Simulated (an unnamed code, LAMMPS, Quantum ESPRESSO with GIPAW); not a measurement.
# 29Si and 17O NMR of a model of silicate glass

Which local units give which NMR lines? A small periodic model is made and every site computed. The system is a silicate glass of 30 atoms, Si5K10O15.

### Step 1. Melt and quench

A glass has no crystal structure to start from, so one is made by melting and cooling.

5 SiO2 and 5 K2O are placed at random in a cube, melted at 3500 K and cooled at 20 K/ps under a pair potential with partial charges, then annealed from 600 K and put through a short minimisation. The parameters are a working set for making starting structures, not a validated force field for this composition.

Input file glass.data:

```
glass

30 atoms
3 atom types

0 7.9370 xlo xhi
0 7.9370 ylo yhi
0 7.9370 zlo zhi

Masses

1 28.085 # Si
2 39.098 # K
3 15.999 # O

Atoms # charge

1 1 2.4000 4.4184 5.5522 0.2706
2 1 2.4000 3.0098 5.9471 6.9074
3 1 2.4000 7.2682 6.0299 0.9262
4 1 2.4000 2.3748 4.1086 1.0353
5 1 2.4000 5.7010 6.4042 6.1670
6 2 0.6000 6.3572 7.6867 7.7048
7 2 0.6000 2.8051 2.5031 3.7830
8 2 0.6000 4.9648 2.6834 0.6633
9 2 0.6000 0.1752 0.1217 3.3695
10 2 0.6000 3.2381 3.1678 7.0150
11 2 0.6000 6.6391 4.5337 3.6223
12 2 0.6000 4.0404 6.8806 3.2996
13 2 0.6000 0.2645 5.1844 6.9701
14 2 0.6000 7.5309 2.9803 6.6429
15 2 0.6000 0.2777 7.3885 5.7768
16 3 -1.2000 5.8263 1.3136 2.2550
17 3 -1.2000 4.8217 2.3784 5.5271
18 3 -1.2000 0.4396 2.1285 0.4501
19 3 -1.2000 2.1698 0.0789 7.2897
20 3 -1.2000 3.7165 7.7437 0.7239
21 3 -1.2000 4.9350 4.0241 2.0677
22 3 -1.2000 7.2657 1.6069 4.7665
23 3 -1.2000 1.7232 4.0219 3.6902
24 3 -1.2000 2.3607 2.1513 1.0315
[... 3 lines left out ...]
28 3 -1.2000 4.4079 3.8711 3.7546
29 3 -1.2000 0.0351 2.7290 2.2824
30 3 -1.2000 1.5902 7.5481 2.3543
```

Input file in.glass:

```
units metal
atom_style charge
boundary p p p
read_data glass.data
pair_style hybrid/overlay coul/dsf 0.25 8.0 pedone 5.5
pair_coeff * * coul/dsf
pair_coeff 1 1 pedone 0 1 1 20 # Si-Si
pair_coeff 1 2 pedone 0 1 1 20 # Si-K
pair_coeff 1 3 pedone 0.340554 2.0067 2.1 1 # Si-O
pair_coeff 2 2 pedone 0 1 1 20 # K-K
pair_coeff 2 3 pedone 0.011612 2.062605 3.305308 5 # K-O
pair_coeff 3 3 pedone 0.042395 1.379316 3.618701 22 # O-O
neigh_modify every 1 delay 0 check yes one 4000
minimize 1e-6 1e-6 300 3000
reset_timestep 0
timestep 0.001
velocity all create 3500 6238 mom yes rot yes
thermo_style custom step temp pe press vol density
thermo 5000
fix 1 all nvt temp 3500 3500 0.1
run 20000
unfix 1
timestep 0.002
thermo 6666
dump 1 all custom 16000 quench.dump id type xs ys zs
dump_modify 1 sort id
fix 2 all nvt temp 3500 300 0.1
run 80000
unfix 2
undump 1
thermo 2500
fix 3 all npt temp 600 300 0.1 iso 1.0 1.0 1.0
run 15000
unfix 3
fix 4 all box/relax iso 0.0
minimize 1e-10 1e-8 2000 20000
write_dump all custom final.dump id type xs ys zs modify sort id
```

On the command line:

```
$ lmp -in in.glass -log none -nocite
```

Numbers of over 12 decimals in the logs are rounded to 6 here.

The log of the run:

```text
LAMMPS
  orthogonal box = (0 0 0) to (7.937 7.937 7.937)
  30 atoms
   Step          Temp          E_pair         E_mol          TotEng         Press
         0   0             -5.7916998      0             -5.7916998      516732.91
       105   0             -315.6248       0             -315.6248       1697.0895
Minimization stats:
  Stopping criterion = linesearch alpha is zero
  Energy initial, next-to-last, final =
     -5.791700  -315.624804090355  -315.624804090355
   Step          Temp          PotEng         Press          Volume        Density
         0   3500          -315.6248       29724.349      499.99901      2.5618513
      5000   4312.2714     -298.78501      84537.233      499.99901      2.5618513
     10000   4203.1696     -302.12614      75050.373      499.99901      2.5618513
     15000   4085.6413     -298.25491      97999.697      499.99901      2.5618513
     20000   2572.5668     -303.52192     -9883.4905      499.99901      2.5618513
   Step          Temp          PotEng         Press          Volume        Density
     20000   2572.5668     -303.52192     -9883.4905      499.99901      2.5618513
     26664   3643.9576     -300.63802      57671.743      499.99901      2.5618513
     33330   4159.9528     -298.79011      66382.766      499.99901      2.5618513
     39996   2148.6141     -305.79174      30970.605      499.99901      2.5618513
     46662   2233.0531     -308.64055      30573.995      499.99901      2.5618513
     53328   2028.6803     -306.30599      74695.258      499.99901      2.5618513
     59994   2538.0956     -310.32628      54011.711      499.99901      2.5618513
     66660   1510.6693     -308.38463      28130.938      499.99901      2.5618513
     73326   930.95977     -309.05465      21239.683      499.99901      2.5618513
     79992   921.5978      -311.3305       10940.375      499.99901      2.5618513
     86658   986.61906     -313.02244      11854.227      499.99901      2.5618513
     93324   542.50317     -313.60056      3974.1212      499.99901      2.5618513
     99990   252.97058     -314.98469     -355.89042      499.99901      2.5618513
    100000   274.48956     -315.10832     -5720.9919      499.99901      2.5618513
   Step          Temp          PotEng         Press          Volume        Density
    100000   274.48956     -315.10832     -5720.9919      499.99901      2.5618513
    102500   523.38339     -313.73346      22257.074      502.16124      2.5508203
    105000   476.62604     -314.19064      9942.4396      506.31542      2.5298916
    107500   465.6414      -314.61421      8759.117       498.94022      2.5672877
    110000   408.67668     -314.79096      13301.413      481.37991      2.6609401
    112500   278.87933     -314.79409     -30042.738      511.24737      2.505486
    115000   314.55818     -315.27904     -1333.9542      493.63723      2.5948673
WARNING: Energy due to 1 extra global DOFs will be included in minimizer energies
   Step          Temp          PotEng         Press          Volume        Density
    115000   314.55818     -315.27904     -1333.9542      493.63723      2.5948673
    115251   314.55818     -316.08092      2648.5721      486.6483       2.6321331
Minimization stats:
  Stopping criterion = energy tolerance
  Energy initial, next-to-last, final =
     -315.279041258644  -316.080917054638  -316.080917075222
```

### Step 2. Relaxation by DFT

Shieldings move by ppm for hundredths of an ångström, so the atoms must first be relaxed by DFT. Cell and atoms are free.

This step: DFT, PBE, plane waves, PAW, scalar-relativistic, relaxation; PAW set soft_1 (unnamed code).

Input file input.yaml:

```yaml
crystal:
  lattice:
    - [7.8657185907, 0.0, 0.0]
    - [0.0, 7.8657185907, 0.0]
    - [0.0, 0.0, 7.8657185907]
  atoms:
    - { symbol: Si, position: [0.052942, 0.030688, 0.120978] }
    - { symbol: Si, position: [0.111101, 0.516778, 0.576384] }
    - { symbol: Si, position: [0.931245, 0.770413, 0.855457] }
    - { symbol: Si, position: [0.523125, 0.467521, 0.589361] }
    - { symbol: Si, position: [0.603262, 0.587846, 0.961456] }
    - { symbol: K, position: [0.841287, 0.766796, 0.307092] }
    - { symbol: K, position: [0.359713, 0.742104, 0.277406] }
    - { symbol: K, position: [0.515807, 0.101188, 0.05138] }
    - { symbol: K, position: [0.838318, 0.262279, 0.866912] }
    - { symbol: K, position: [0.310771, 0.300316, 0.29583] }
    - { symbol: K, position: [0.815509, 0.381773, 0.294745] }
    - { symbol: K, position: [0.828651, 0.101785, 0.486945] }
    - { symbol: K, position: [0.210764, 0.513731, 0.003002] }
    - { symbol: K, position: [0.153775, 0.02668, 0.651739] }
    - { symbol: K, position: [0.524681, 0.916662, 0.649698] }
    - { symbol: O, position: [0.836379, 0.912511, 0.756787] }
    - { symbol: O, position: [0.488141, 0.750392, 0.962683] }
    - { symbol: O, position: [0.056151, 0.859699, 0.994621] }
    - { symbol: O, position: [0.135278, 0.994015, 0.301198] }
    - { symbol: O, position: [0.039156, 0.655914, 0.718608] }
    - { symbol: O, position: [0.148895, 0.179825, 0.027404] }
    - { symbol: O, position: [0.551566, 0.455659, 0.100527] }
    - { symbol: O, position: [0.592635, 0.489376, 0.780842] }
    - { symbol: O, position: [0.317229, 0.506617, 0.603674] }
    - { symbol: O, position: [0.805498, 0.647095, 0.965646] }
    - { symbol: O, position: [0.605314, 0.611291, 0.477205] }
    - { symbol: O, position: [0.086785, 0.566336, 0.383472] }
    - { symbol: O, position: [0.855217, 0.072824, 0.148313] }
    - { symbol: O, position: [0.026332, 0.34042, 0.610105] }
    - { symbol: O, position: [0.549521, 0.278805, 0.527455] }
  symmetry: { detect: false }
kpoints:
  mp_grid: { grid: [2, 2, 2] }
scf:
  occupations: { method: fermi_dirac, width: 0.05 }
hamiltonian:
  xc: pbe
  pseudopotentials: { kind: paw, paw: { folder: soft_1 } }
output:
  forces: true
  stress: true
relax:
  f_tol: 0.04
  max_steps: 100
  escape_saddle: false
  cell: { stress_tol: 0.4, fix: [] }
```

On the command line:

```
$ dft run input.yaml --threads 4 --pin off --max-ram 14336MiB --backend cpu --events-out ev --progress --plain --runs-dir out
```

The log of the run:

```text
Engine: dft, aarch64-unknown-linux-gnu
Pseudopotentials: kind: paw
Pseudopotential: Si, paw, valence charge 4, recommended cutoff 420 eV (normal), soft_1/Si.paw
Pseudopotential: K, paw, valence charge 9, recommended cutoff 420 eV (normal), soft_1/K.paw
Pseudopotential: O, paw, valence charge 6, recommended cutoff 420 eV (normal), soft_1/O.paw
Functional definition: PBE
  parameter kappa = 0.804
  parameter beta = 0.066725
  exchange = pbe_x(kappa = kappa, mu = beta*pi^2/3)
  correlation = pbe_c(beta = beta)
Crystal: 30 atoms, lattice volume = 486.648 Å³
Basis set: ecut = 420 eV, 9459 PW (Γ), exchange–correlation on 108×108×108 points (8 copies of the dense FFT grid, shifted against one another)
Bands: 130, of which v1, the nominal top of the filled ones, is band 100 counted from 1 (99 counted from 0)
Symmetry: 1 space group operations
k-points: 8
Non-local potential: Si, projectors of the file, l = 0: 2, l = 1: 2, l = 2: 1
Non-local potential: K, projectors of the file, l = 0: 3, l = 1: 2, l = 2: 2
Non-local potential: O, projectors of the file, l = 0: 2, l = 1: 2, l = 2: 1
PAW form: soft (Blöchl's): semilocal exchange-correlation on the pseudo side does not see the compensation charge
PAW one-centre angular grid: Si, 110 points (default); XC on 64 Gauss nodes
PAW one-centre angular grid: K, 110 points (default); XC on 64 Gauss nodes
PAW one-centre angular grid: O, 110 points (default); XC on 64 Gauss nodes
Initial density: superposition of atomic densities (chi_scale 0.1, normalization cell, long waves kept (reshape's long-wave potential 0.68 eV rms))
Initial wavefunctions: pseudopotential atomic-orbital guess
Functional: x = pbe(κ = 0.804, μ = 0.219515), c = pbe(β = 0.066725)
SCF iter   1: F=—  HF=-27112.619824 eV  |F-HF|=—  |Δ(HF+E_count)|=         —  Δρ=7.52e-2  dr2=8.59e1  ethr=3.10e-3  ⟨swp⟩=7.1  Hψ=4947  notcnv=0  defer=126
preconditioner: auto → Resta (q_TF=auto, 2.352 Å⁻¹)  ε∞=3.6  [insulator: Δε(μ)=0.254 eV  Ē_g=14.054 eV  σ=0.050 eV  W_gap=0.85  n_scr=92 (ndim 8)  ℏωp=22.6 eV  f_vac=0.001  D(μ)=3.53/eV (n_scr^D=18)  ε∞_Penn≈3.6]
SCF iter   2: F=—  HF=-27099.351210 eV  |F-HF|=—  |Δ(HF+E_count)|=    1.33e1  Δρ=3.28e-2  dr2=1.13e1  ethr=3.10e-3  ⟨swp⟩=3.9  Hψ=2131  notcnv=0  defer=184
SCF iter   3: F=—  HF=-27096.632664 eV  |F-HF|=—  |Δ(HF+E_count)|=    2.72e0  Δρ=1.90e-2  dr2=3.03e0  ethr=3.10e-3  ⟨swp⟩=3.0  Hψ=1985  notcnv=0  defer=198
SCF iter   4: F=—  HF=-27095.971471 eV  |F-HF|=—  |Δ(HF+E_count)|=   6.61e-1  Δρ=5.88e-3  dr2=4.58e-1  ethr=1.51e-3  ⟨swp⟩=3.8  Hψ=1652  notcnv=0  defer=192
SCF iter   5: F=—  HF=-27095.888026 eV  |F-HF|=—  |Δ(HF+E_count)|=   8.34e-2  Δρ=2.47e-3  dr2=5.87e-2  ethr=2.29e-4  ⟨swp⟩=4.4  Hψ=1506  notcnv=0  defer=195
SCF iter   6: F=—  HF=-27095.884377 eV  |F-HF|=—  |Δ(HF+E_count)|=   3.65e-3  Δρ=8.35e-4  dr2=5.36e-3  ethr=2.94e-5  ⟨swp⟩=3.1  Hψ=1799  notcnv=0  defer=195
SCF iter   7: F=—  HF=-27095.884273 eV  |F-HF|=—  |Δ(HF+E_count)|=   1.05e-4  Δρ=5.34e-4  dr2=1.45e-3  ethr=2.68e-6  ⟨swp⟩=2.0  Hψ=1579  notcnv=0  defer=195
SCF iter   8: F=—  HF=-27095.884065 eV  |F-HF|=—  |Δ(HF+E_count)|=   2.08e-4  Δρ=1.62e-4  dr2=2.66e-4  ethr=7.26e-7  ⟨swp⟩=2.0  Hψ=1562  notcnv=0  defer=195
SCF iter   9: F=—  HF=-27095.884083 eV  |F-HF|=—  |Δ(HF+E_count)|=   1.84e-5  Δρ=6.52e-5  dr2=5.24e-5  ethr=1.33e-7  ⟨swp⟩=2.0  Hψ=1369  notcnv=0  defer=195
SCF iter  10: F=—  HF=-27095.884991 eV  |F-HF|=—  |Δ(HF+E_count)|=   9.08e-4  Δρ=3.03e-5  dr2=4.72e-6  ethr=2.62e-8  ⟨swp⟩=2.0  Hψ=1727  notcnv=0  defer=195
SCF iter  11: F=—  HF=-27095.884995 eV  |F-HF|=—  |Δ(HF+E_count)|=   3.35e-6  Δρ=1.66e-5  dr2=1.07e-6  ethr=2.36e-9  ⟨swp⟩=2.0  Hψ=1565  notcnv=0  defer=195
SCF iter  12: F=—  HF=-27095.884995 eV  |F-HF|=—  |Δ(HF+E_count)|=   1.99e-7  Δρ=5.02e-6  dr2=1.17e-7  ethr=5.37e-10  ⟨swp⟩=2.0  Hψ=1565  notcnv=0  defer=195
[...]
SCF converged after 5 iterations
Free energy (F): -27099.019219 eV
Harris-Foulkes:  -27099.019219 eV  (|F-HF|=2.00e-8)
Internal energy: -27099.019219 eV  (E = F + TS)
E sigma→0 (E₀):  -27099.019219 eV
Fermi energy:    5.658537 eV
--- Per-component energies (eV) ---
  E_band       = -1259.852713
  E_kinetic    = 5336.897849
  E_local      = -12574.162190  (includes V_loc(G=0)·N_el)
  E_nonlocal   = 1018.817379
  E_hartree    = 4602.568191
  E_xc         = -2731.094082
  E_vxc        = -3290.107479  (∫ρ·V_xc dr)
  E_paw        = -12823.458653  (= ΣΔE_a)
  E_vpaw       = -956.446169  (= ΣTr[D̂ρ^β])
  E_aug_tail   = 0.011851  (compensation charges beyond the density's cutoff)
  E_ewald      = -9928.599564
  E_smearing   = -0.000000  (= −TS)
  E_closure    = 0.000000  (closes the sum)
  Σ components = -27099.019219   (vs F -27099.019219, Δ=0.00e0)
--- Forces (eV/Å), atoms counted from 1 ---
  atom   1  Si    -0.02145530    -0.01084337    -0.00892886
  atom   2  Si     0.01004073    -0.00047832    -0.02077070
  atom   3  Si    -0.01281477    -0.00009275    -0.00434992
  atom   4  Si    -0.01584982    -0.00515354     0.00859807
  atom   5  Si     0.01026563    -0.00200878    -0.00180826
  atom   6  K     -0.00053907    -0.00146026     0.00491097
  atom   7  K     -0.00239832     0.00130348     0.01050537
  atom   8  K      0.00190737    -0.00642398     0.00182857
  atom   9  K      0.00155855    -0.00959031    -0.01956480
  atom  10  K     -0.00078351     0.00873792     0.00167197
  atom  11  K      0.00191142     0.00190250     0.00045770
  atom  12  K      0.00243050     0.00336377     0.00343714
  atom  13  K      0.00292331     0.00325608     0.00357407
  atom  14  K      0.00760099    -0.00262503    -0.00879678
[...]
atom  26  O      0.00622177    -0.00605319    -0.00156507
  atom  27  O      0.01426315     0.00294057     0.01323057
  atom  28  O      0.01090082     0.00666179    -0.00184666
  atom  29  O     -0.01607705    -0.01061171     0.00317114
  atom  30  O     -0.00032054    -0.00671855    -0.00557984
  max |Σ_I F_I| component: 2.22e-5 eV/Å
--- Stress (GPa, compression-positive) ---
        0.198869      -0.050007       0.128102
       -0.050008      -0.058761      -0.065056
        0.128100      -0.065057       0.132956
  P = ⅓ Tr σ = 0.0910 GPa (0.910 kbar)
--- Relaxed structure (38 steps of the walk, 37 accepted, 2 SCFs on fresh bases) ---
  F+E_penalty+E_count = -27099.01921882 eV   max|allowed force component| = 2.145e-2 eV/Å   (the final SCF, on the basis selected at the relaxed cell)
  cell:  # Å, volume = 529.2542 Å³
    - [8.615161, -0.222009, 0.414557]
    - [-0.222009, 7.080331, -0.275409]
    - [0.414557, -0.275409, 8.713426]
  atoms:
    - { symbol: Si, position: [0.020145, 0.069548, 0.119318] }
    - { symbol: Si, position: [0.126592, 0.528033, 0.586927] }
    - { symbol: Si, position: [0.897173, 0.812196, 0.817739] }
    - { symbol: Si, position: [0.472627, 0.436171, 0.591565] }
    - { symbol: Si, position: [0.588085, 0.576971, 0.924289] }
    - { symbol: K, position: [0.813554, 0.608008, 0.233018] }
    - { symbol: K, position: [0.390063, 0.786799, 0.287140] }
    - { symbol: K, position: [0.633636, 0.057530, 0.056746] }
    - { symbol: K, position: [0.863055, 0.304073, 0.842357] }
    - { symbol: K, position: [0.310430, 0.323550, 0.264772] }
    - { symbol: K, position: [0.775520, 0.243141, 0.470289] }
    - { symbol: K, position: [1.044513, -0.041826, 0.471034] }
    - { symbol: K, position: [0.182463, 0.652176, -0.00944102] }
    - { symbol: K, position: [0.239863, 0.182634, 0.814305] }
    - { symbol: K, position: [0.527212, 0.869665, 0.658333] }
    - { symbol: O, position: [0.810374, 0.944136, 0.715949] }
    - { symbol: O, position: [0.477266, 0.752543, 0.964459] }
    - { symbol: O, position: [-0.000403064, 0.941700, 0.942081] }
    - { symbol: O, position: [0.178271, 0.992290, 0.176932] }
    - { symbol: O, position: [0.029569, 0.678067, 0.719589] }
    - { symbol: O, position: [0.042534, 0.290911, 0.073681] }
    - { symbol: O, position: [0.570279, 0.409860, 0.041728] }
    - { symbol: O, position: [0.581881, 0.483756, 0.742088] }
    - { symbol: O, position: [0.301256, 0.529484, 0.663261] }
    - { symbol: O, position: [0.778382, 0.666053, 0.922886] }
    - { symbol: O, position: [0.551911, 0.552264, 0.448432] }
    - { symbol: O, position: [0.146058, 0.616470, 0.421273] }
    - { symbol: O, position: [0.862377, 0.015839, 0.231477] }
    - { symbol: O, position: [0.047259, 0.317410, 0.596134] }
    - { symbol: O, position: [0.453103, 0.207888, 0.558562] }
```

Run time: 4.6 min. Hardware: 4 threads of Arm Neoverse V2, shared host; peak memory 1.7 GiB.

Relaxation path (22 of 40):

```csv
step,energy less that of the first step (eV),largest force component (eV/Å),pressure (GPa),volume (Å³)
1,0.0000,2.5246,7.18,486.65
3,-1.9612,0.4454,0.54,511.32
5,-2.2349,0.2063,-0.20,523.48
7,-2.3247,0.1874,0.08,524.41
8,-2.3666,0.1311,-0.07,524.32
10,-2.4400,0.2591,-0.21,523.79
12,-2.5253,0.1508,0.01,524.24
14,-2.5806,0.1822,-0.15,525.70
16,-2.6721,0.1427,0.06,524.77
18,-2.6994,0.2440,0.19,523.93
20,-2.7332,0.1555,-0.06,524.18
21,-2.7406,0.1073,-0.04,523.38
23,-2.7589,0.0916,0.02,522.50
25,-2.7637,0.1709,-0.08,521.59
27*,-2.9674,0.0284,0.52,522.25
29,-3.0380,0.2305,-0.09,532.14
31,-3.0727,0.2751,0.08,528.24
33,-3.0823,0.1065,-0.13,530.12
34,-3.0838,0.0985,-0.11,529.86
36,-3.0911,0.0370,0.03,529.11
38,-3.0917,0.0416,0.00,529.77
40*,-3.1342,0.0215,0.09,529.25
```

Relaxation steps marked * repeat the geometry before them on a plane-wave basis chosen anew for their cell, so energy and pressure can jump there. Other such steps can lie between the rows shown. Relaxation step 35 was tried and not accepted.

```csv
cell as run,before,after,change
a (Å),7.866,8.628,+9.7 %
b (Å),7.866,7.089,-9.9 %
c (Å),7.866,8.728,+11.0 %
α (°),90.00,94.12,+4.6 %
β (°),90.00,84.48,-6.1 %
γ (°),90.00,93.37,+3.7 %
volume (Å³/atom),16.22,17.64,+8.8 %
```

The atoms that moved most (Å, as changes of fractional coordinates times the final cell):

```csv
atom,dx,dy,dz,length
K12,1.885,-1.060,-0.010,2.163
K14,0.774,1.040,1.409,1.915
K11,-0.241,-1.021,1.551,1.873
K6,-0.234,-1.098,-0.613,1.279
O21,-0.922,0.797,0.329,1.262
O19,0.319,0.012,-1.064,1.111
K8,1.027,-0.337,0.108,1.086
K13,-0.280,0.990,-0.158,1.041
```

The relaxed structure:

```xyz
30
Lattice="8.6152 -0.2220 0.4146 -0.2220 7.0803 -0.2754 0.4146 -0.2754 8.7134" Properties=species:S:1:pos:R:3 pbc="T T T"
Si    0.2076    0.4551    1.0289
Si    1.2167    3.5489    5.0212
Si    7.8880    5.3262    7.2736
Si    4.2202    2.8204    5.2304
Si    5.3215    3.7000    8.1386
K     6.9705    4.0601    2.2002
K     3.3048    5.4051    2.4470
K     5.4696    0.2510    0.7413
K     7.7171    1.7293    7.6139
K     2.7123    2.1490    2.3467
K     6.8222    1.4198    4.3524
K     9.2032   -0.6578    4.5488
K     1.4232    4.5797   -0.1862
K     2.3635    1.0156    7.1445
K     4.6219    5.8592    5.7154
O     7.0687    6.3077    6.3143
O     4.3445    4.9567    8.3943
O     0.1780    6.4082    7.9492
O     1.3889    6.9374    1.3423
O     0.4025    4.5962    6.0956
O     0.3324    2.0300    0.5795
O     4.8394    2.7638    0.4871
O     5.2132    3.0916    6.5741
O     2.7528    3.4994    5.7583
O     6.9406    4.2889    8.1807
O     4.8181    3.6642    3.9841
O     1.2961    4.2164    3.5615
O     7.5220   -0.1431    2.3701
O     0.5838    2.0727    5.1265
O     4.0890    1.2175    4.9976
```

(Continued in part 2 of 3.)

[Banner, clock, file and message-heading lines were taken out of the pw.x and gipaw.x logs.]

[Logs are printed without paths, hosts, clocks, repeated set-up lines and the standing remarks that a program may print on its own settings, such as how far it seeks lower states.]

[Hosts, paths, dates, database ids (printed as entryN), source tags and the programs' standing remarks are cut or masked in the printed files.]

[Where a shifted k mesh is named, it is that of the shielding runs; field gradients and relaxations by the unnamed code can have run on the unshifted mesh.]

[This study's Quantum ESPRESSO runs used a patched development version (8.0dev).]
